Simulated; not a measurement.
Entries from a set of simulations; values are calculated unless marked as measured.

## Gaps and forces of antifluorite-type Na2S, size series (336 atoms) up the ladder of functionals

The cell holds 336 atoms: 112 S and 224 Na. Cell: a = 13.080 Å, b = 13.080 Å, c = 45.780 Å, α = 90.0°, β = 90.0°, γ = 90.0°. It derives from Na2S (fluorite-type), repeated 2×2×7. fluorite-type Na2S (a = 6.54 A), 2 x 2 x 7 conventional cells; every coordinate displaced by a Gaussian of 0.03 A.

```yaml
method: Kohn-Sham DFT, PBE, PAW (set soft_2), plane waves (and 1 further level or step)
program: unnamed code
settings_of_one_run: cutoff 420 eV, 1×1×1 k-mesh, fixed occupations, threads 32, repeats 1×1×1
cost: 2 runs, 3.8 min in all on 1 × NVIDIA GB200 with 32 threads of Arm Neoverse V2, shared host (the runs of this entry)
notes: One k-point samples the zone, so gaps and level spacings can miss the band edges. The geometry was built by rule, was displaced at random and isn’t relaxed at this level: its force components are 0.10 eV/Å r.m.s.
free_energy_per_atom: -1292.7094 eV/atom
density: 1.853 g/cm³
pressure: 0.4313 GPa
r_m_s_force_component: 0.1021 eV/Å
spacing_of_highest_filled_and_lowest_empty_level: 2.419 eV
wall_time_of_the_2_dft_runs: 3.8 min
```

Changes of model move the forces as follows: functional HSE06 (3.5 %). The gap changes by +0.98 eV with HSE06.

[Logs are printed without paths, hosts, clocks, repeated set-up lines and the standing remarks that a program may print on its own settings, such as how far it seeks lower states.]

[Hosts, paths, dates, database ids (printed as entryN), source tags and the programs' standing remarks are cut or masked in the printed files.]
